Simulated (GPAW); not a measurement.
## Near-edge structure at the Ga K edge of zinc-blende (GaAs)₁₋ₓ(GaP)ₓ at x = 0.25

What does the Ga K edge look like in zinc-blende (GaAs)₁₋ₓ(GaP)ₓ at x = 0.25?

Calculated with GPAW 26.7.0; X-ray absorption from dipole matrix elements to empty bands, plane-wave PAW PBE.

Report form: the programs' logs are mostly left out.

### 1. Starting point

The cell holds 16 atoms: 8 Ga, 6 As and 2 P. Its edges and angles: a = 7.923 Å, b = 7.923 Å, c = 7.923 Å, α = 60.0°, β = 60.0°, γ = 60.0°. 16-atom zinc-blende cell, 2 of 8 As sites taken by P at random, lattice constants typed for the ends and interpolated (Vegard).

### 2. Relaxation

Bond lengths around the absorber set the edge shape, so the atoms are relaxed before any spectrum.

The input, relax.py:

```python
import numpy as np
from ase import Atoms
from ase.parallel import parprint, paropen
from gpaw import GPAW, PW, FermiDirac, Mixer, MixerDif, setup_paths
from ase.optimize import BFGS

atoms = Atoms('GaAsGaAsGaAsGaAsGaPGaAsGaAsGaP',
    cell=[[0, 5.6025, 5.6025],
     [5.6025, 0, 5.6025],
     [5.6025, 5.6025, 0]],
    scaled_positions=[[0.002807, 0.998988, 0.000968],
     [0.125724, 0.122735, 0.128187],
     [0.999016, 0.997094, 0.502003],
     [0.125833, 0.127328, 0.629862],
     [0.998282, 0.501991, 0.997402],
     [0.124845, 0.629281, 0.12481],
     [0.998571, 0.499545, 0.504303],
     [0.125507, 0.624568, 0.622445],
     [0.50055, 0.003506, 0.997085],
     [0.62443, 0.125332, 0.123354],
     [0.500675, 0.002855, 0.502631],
     [0.625739, 0.121776, 0.623734],
     [0.499505, 0.500052, 0.997083],
     [0.625111, 0.622025, 0.124448],
     [0.500611, 0.502427, 0.501156],
     [0.624442, 0.626591, 0.623705]],
    pbc=True)
atoms.calc = GPAW(legacy_gpaw=True, mode=PW(400, force_complex_dtype=True), xc='PBE', setups={},
    kpts={'size': (3, 3, 3), 'gamma': True}, occupations=FermiDirac(0.08),
    charge=0, mixer=Mixer(0.1, 5, 50), maxiter=150,
    convergence={'density': 0.0001, 'eigenstates': 1e-6}, txt='relax.txt')
steps = []
opt = BFGS(atoms, logfile='-')
opt.attach(lambda: steps.append([atoms.get_potential_energy(), float(np.linalg.norm(atoms.get_forces(), axis=1).max())]))
done = opt.run(fmax=0.05, steps=30)
out = dict(done=bool(done), steps=steps, frac=atoms.get_scaled_positions().tolist())
import json
with paropen('out.json', 'w') as f:
    json.dump(out, f)
```

Launch:

```sh
$ OMP_NUM_THREADS=1 mpirun -n 4 gpaw python relax.py
```

Elapsed: 1.7 min, on 4 MPI ranks of Intel Xeon Platinum 8375C at 2.90GHz (Ice Lake), shared host; peak memory 0.32 GiB; 6.6 min of CPU time.

In 4 steps the energy fell by 182 meV (energies extrapolated to zero smearing) and the largest force to 0.037 eV/Å. Atom 11 (Ga; the text counts from 1, the script from 0) is among those that moved most, by 0.08 Å.

### 3. Ground state of the crystal

The ground state comes first: it tells whether the system has a gap, which decides how the excited electron is treated.

The input, scf.py:

```python
import numpy as np
from ase import Atoms
from ase.parallel import parprint, paropen
from gpaw import GPAW, PW, FermiDirac, Mixer, MixerDif, setup_paths
from gpaw.test import gen
setup_paths.insert(0, '.')
gen('Ga', name='nch1s', xcname='PBE', corehole=(1, 0, 0), write_xml=True)
from gpaw.mpi import world
world.barrier()

atoms = Atoms('GaAsGaAsGaAsGaAsGaPGaAsGaAsGaP',
    cell=[[0, 5.6025, 5.6025],
     [5.6025, 0, 5.6025],
     [5.6025, 5.6025, 0]],
    scaled_positions=[[0.9932253, 0.0026072, 0.004446],
     [0.1256799, 0.1254073, 0.1266144],
     [0.0008845, 0.9995674, 0.5021938],
     [0.1252391, 0.1253798, 0.6270232],
     [0.9991811, 0.5010059, 0.0000094],
     [0.1245451, 0.625313, 0.1256031],
     [0.992256, 0.5024491, 0.5027768],
     [0.1263896, 0.6241538, 0.62453],
     [0.5032027, 0.0018535, 0.0018317],
     [0.6252129, 0.1251708, 0.1246443],
     [0.5043836, 0.9974881, 0.4946344],
     [0.6255041, 0.1256797, 0.6245898],
     [0.5036515, 0.495327, 0.9945849],
     [0.6240151, 0.6247517, 0.1241175],
     [0.5039368, 0.5029197, 0.5012176],
     [0.6243675, 0.6270355, 0.6243719]],
    pbc=True)
atoms.calc = calc = GPAW(legacy_gpaw=True, mode=PW(400, force_complex_dtype=True), xc='PBE', setups={0: 'nch1s'},
    kpts={'size': (3, 3, 3), 'gamma': True}, occupations=FermiDirac(0.05),
    charge=0, mixer=Mixer(0.1, 5, 50), maxiter=150,
    convergence={'density': 0.0001, 'eigenstates': 1e-6}, txt='scf.txt')
energy = atoms.get_potential_energy() + calc.get_reference_energy()
ef = calc.get_fermi_level()
out = dict(energy=energy, fermi=ef, forces=atoms.get_forces().tolist())
parprint(f'all-electron energy {energy:.4f} eV, Fermi level {ef:.4f} eV')
ev = np.array([[calc.get_eigenvalues(k, s) for k in range(len(calc.get_ibz_k_points()))] for s in range(calc.get_number_of_spins())])
out['homo'], out['lumo'], out['counts'] = ev[ev < ef].max(), ev[ev > ef].min(), sorted(set((ev < ef).sum((0, 2)).tolist()))
out['filled'] = (ev[:, 0] < ef).sum(1).tolist()
import json
with paropen('out.json', 'w') as f:
    json.dump(out, f)
```

Launch:

```sh
$ OMP_NUM_THREADS=1 mpirun -n 4 gpaw python scf.py
```

The job ended after 36 s (4 MPI ranks; peak memory 0.33 GiB; 2.4 min of CPU time).

The mesh shows a gap of 0.83 eV. The excited electron is kept all the same, so that all members of the series, with or without a gap, are treated alike.

### 4. Reference energy of the cell

The photon energy needs a difference of total energies, so the cell and mesh of the coming hole run are first run without a hole.

Edit scf.py of step 3 so:

```diff
@@ -32,3 +32,3 @@
 atoms.calc = calc = GPAW(legacy_gpaw=True, mode=PW(400, force_complex_dtype=True), xc='PBE', setups={0: 'nch1s'},
-    kpts={'size': (3, 3, 3), 'gamma': True}, occupations=FermiDirac(0.05),
+    kpts={'size': (3, 3, 3), 'gamma': True}, occupations=FermiDirac(0.02),
     charge=0, mixer=Mixer(0.1, 5, 50), maxiter=150,
```

Elapsed: 38 s, on 4 MPI ranks; peak memory 0.33 GiB.

Reference energy: -810768.230 eV with the cores included.

### 5. Spectrum with XCH, Ga atom 1

The holes are 7.9 Å apart. In GPAW the data set carries the hole's charge, so charge=0 means a charged cell and charge=-1 a neutral one. The excited electron is kept in the cell, where it fills the lowest empty states and screens the hole. After the field has converged, empty bands are computed with the density fixed and the dipole matrix elements are summed.

The absorber has 1 P at 2.38 Å and 3 As at 2.44 Å (distorted tetrahedral).

The input, xas.py:

```python
import numpy as np
from ase import Atoms
from ase.parallel import parprint, paropen
from gpaw import GPAW, PW, FermiDirac, Mixer, MixerDif, setup_paths
from gpaw.test import gen
setup_paths.insert(0, '.')
gen('Ga', name='fch1s', xcname='PBE', corehole=(1, 0, 1), write_xml=True)
from gpaw.mpi import world
world.barrier()

atoms = Atoms('GaAsGaAsGaAsGaAsGaPGaAsGaAsGaP',
    cell=[[0, 5.6025, 5.6025],
     [5.6025, 0, 5.6025],
     [5.6025, 5.6025, 0]],
    scaled_positions=[[0.9932253, 0.0026072, 0.004446],
     [0.1256799, 0.1254073, 0.1266144],
     [0.0008845, 0.9995674, 0.5021938],
     [0.1252391, 0.1253798, 0.6270232],
     [0.9991811, 0.5010059, 0.0000094],
     [0.1245451, 0.625313, 0.1256031],
     [0.992256, 0.5024491, 0.5027768],
     [0.1263896, 0.6241538, 0.62453],
     [0.5032027, 0.0018535, 0.0018317],
     [0.6252129, 0.1251708, 0.1246443],
     [0.5043836, 0.9974881, 0.4946344],
     [0.6255041, 0.1256797, 0.6245898],
     [0.5036515, 0.495327, 0.9945849],
     [0.6240151, 0.6247517, 0.1241175],
     [0.5039368, 0.5029197, 0.5012176],
     [0.6243675, 0.6270355, 0.6243719]],
    pbc=True)
atoms.calc = calc = GPAW(legacy_gpaw=True, mode=PW(400, force_complex_dtype=True), xc='PBE', setups={0: 'fch1s'},
    kpts={'size': (3, 3, 3), 'gamma': True}, occupations=FermiDirac(0.04),
    charge=-1, mixer=Mixer(0.1, 5, 50), maxiter=150,
    convergence={'density': 0.0001, 'eigenstates': 1e-6}, txt='scf.txt')
energy = atoms.get_potential_energy() + calc.get_reference_energy()
ef = calc.get_fermi_level()
out = dict(energy=energy, fermi=ef, forces=atoms.get_forces().tolist())
parprint(f'all-electron energy {energy:.4f} eV, Fermi level {ef:.4f} eV')
ev = np.array([[calc.get_eigenvalues(k, s) for k in range(len(calc.get_ibz_k_points()))] for s in range(calc.get_number_of_spins())])
out['homo'], out['lumo'], out['counts'] = ev[ev < ef].max(), ev[ev > ef].min(), sorted(set((ev < ef).sum((0, 2)).tolist()))
out['filled'] = (ev[:, 0] < ef).sum(1).tolist()

from ase.units import Ha
from gpaw.xas import dipole_matrix_elements
nb = int(calc.get_number_of_electrons() / 2) + 180
top, nb = nb, nb + 8 + nb // 12
nscf = calc.fixed_density(kpts={'size': (4, 4, 4), 'gamma': True}, nbands=nb,
    convergence={'bands': top, 'eigenstates': 5e-3}, maxiter=60, txt='nscf.txt')
cell = atoms.cell.array
ops = [cell.T @ U.T @ np.linalg.inv(cell.T) for U in nscf.wfs.kd.symmetry.op_scc]
filled = [32]  # bands filled in the ground state, by spin
E = np.arange(-6, 30, 0.1)
fwhm = np.interp(E, [4, 25], [1.82, 3.5])
Y, X, zero, highest = 0, 0, 1e9, 1e9
for spin in range(nscf.get_number_of_spins()):
    wfs = nscf.wfs
    mine = wfs.bd.get_slice()  # this rank's bands
    A = dipole_matrix_elements(wfs.setups[0])
    eps = np.zeros((wfs.kd.nibzkpts, nb))
    d = np.zeros((3, A.shape[1], wfs.kd.nibzkpts, nb), complex)
    for kpt in wfs.kpt_u:
        if kpt.s == spin and 0 in kpt.P_ani:
            eps[kpt.k, mine] = kpt.eps_n * Ha
            d[:, :, kpt.k, mine] = (kpt.weight * wfs.nspins / 2) ** 0.5 * np.inner(A, kpt.P_ani[0])
    world.sum(eps)
    world.sum(d)
    T = np.einsum('amkn,bmkn->abkn', d, d.conj()).real
    T = sum(np.einsum('ai,ijkn,bj->abkn', R, T, R) for R in ops) / len(ops)
    empty = np.ones_like(eps, bool) & (np.arange(nb) >= filled[spin])
    zero, highest = min(zero, eps[empty].min()), min(highest, eps[:, top - 1].min())
    lines = [(eps, T, empty)] if spin == 0 else lines + [(eps, T, empty)]
for eps, T, empty in lines:
    f = np.einsum('aakn->akn', T).reshape(3, -1)
    x = eps.ravel() - zero
    w = np.interp(x, E, fwhm) / 2.35482
    g = np.exp(-0.5 * ((E[:, None] - x) / w) ** 2) / (w * (2 * np.pi) ** 0.5)
    Y = Y + (f * empty.ravel()) @ g.T
    X = X + (f * ~empty.ravel()) @ g.T
out.update(E=E.round(2).tolist(), xas=Y.tolist(), xes=X.tolist(), zero=zero, valid=highest - zero, nk=len(eps), nb=nb)
for i in range(0, len(E), 10):
    parprint(f'{E[i]:7.2f}', *(f'{v:10.3e}' for v in Y[:, i]))
import json
with paropen('out.json', 'w') as f:
    json.dump(out, f)
```

Launch:

```sh
$ OMP_NUM_THREADS=1 mpirun -n 4 gpaw python xas.py
```

Elapsed: 3.7 min, on 4 MPI ranks; peak memory 0.71 GiB.

The Ga K spectrum, Ga atom 1, excited-electron core hole (neutral cell) (energy from the bottom of the conduction band, which holds the excited electron; intensity scaled to a mean of 1 over the first 20 eV):

| E (eV) | intensity |
| --- | --- |
| -2.0 | 0.00 |
| -1.5 | 0.00 |
| -1.0 | 0.01 |
| -0.5 | 0.03 |
| 0.0 | 0.10 |
| 0.5 | 0.24 |
| 1.0 | 0.46 |
| 1.5 | 0.72 |
| 2.0 | 0.98 |
| 2.5 | 1.20 |
| 3.0 | 1.41 |
| 3.5 | 1.63 |
| 4.0 | 1.80 |
| 4.5 | 1.78 |
| 5.0 | 1.59 |
| 5.5 | 1.33 |
| 6.0 | 1.13 |
| 6.5 | 1.03 |
| 7.0 | 1.00 |
| 7.5 | 0.99 |
| 8.0 | 0.97 |
| 8.5 | 0.92 |
| 9.0 | 0.89 |
| 9.5 | 0.90 |
| 10.0 | 0.96 |
| 10.5 | 1.03 |
| 11.0 | 1.11 |
| 11.5 | 1.16 |
| 12.0 | 1.19 |
| 12.5 | 1.17 |
| 13.0 | 1.11 |
| 13.5 | 1.04 |
| 14.0 | 0.97 |
| 14.5 | 0.89 |
| 15.0 | 0.81 |
| 15.5 | 0.75 |
| 16.0 | 0.72 |
| 16.5 | 0.72 |
| 17.0 | 0.74 |
| 17.5 | 0.77 |
| 18.0 | 0.80 |
| 18.5 | 0.81 |
| 19.0 | 0.81 |
| 19.5 | 0.80 |
| 20.0 | 0.78 |
| 20.5 | 0.77 |
| 21.0 | 0.77 |
| 21.5 | 0.77 |
| 22.0 | 0.76 |
| 22.5 | 0.75 |
| 23.0 | 0.73 |
| 23.5 | 0.72 |
| 24.0 | 0.72 |
| 24.5 | 0.72 |
| 25.0 | 0.72 |
| 25.5 | 0.73 |
| 26.0 | 0.75 |
| 26.5 | 0.77 |
| 27.0 | 0.79 |

Main maxima below 26 eV (height): 4.2 eV (1.82), 12.0 eV (1.19) and 18.6 eV (0.81). A K edge sees empty p states on the absorber.

The energy difference (zero at 10401 eV) isn't read as a photon energy: for so heavy an absorber the terms left out (the hole's spin, the functional's error) amount to tens of eV or more.

### 6. Summary of results

```yaml
absorber_and_edge: Ga K, atom 1 of the ground-state input (counted from 1)
surroundings: 1 P at 2.38 Å and 3 As at 2.44 Å (distorted tetrahedral)
highest_intensity_below_24_ev: 4.2 eV above the zero, height 1.82
```

**Reading.** The Ga K edge of atom 1, with 1 P at 2.38 Å and 3 As at 2.44 Å (distorted tetrahedral), has its highest intensity of the first 24 eV at 4.2 eV above the zero, 1.8 times the mean level of the first 20 eV (Gaussian full width 1.82 eV up to 4 eV, rising linearly to 3.5 eV at 25 eV). The script folds with a Gaussian, whereas the core hole's own line is a Lorentzian, so the onset is too steep and the first peak too high. Lifetime broadening is put in by hand, and intensities beyond about 20 eV depend on it and on the partial waves; weight that the partial waves miss at high energy is lost.

[Logs are printed without paths, hosts, clocks, repeated set-up lines and the standing remarks that a program may print on its own settings, such as how far it seeks lower states.]

[Hosts, paths, dates, database ids (printed as entryN), source tags and the programs' standing remarks are cut or masked in the printed files.]

[Lists of maxima count a maximum above −3 eV only where it reaches 4 % of the highest in the window and stands out from its surroundings by 2 % of it (1.5 % where it reaches 55 %); shoulders and weaker maxima are passed over, and of the rest the first, up to two pre-edge ones and the few strongest are named.]
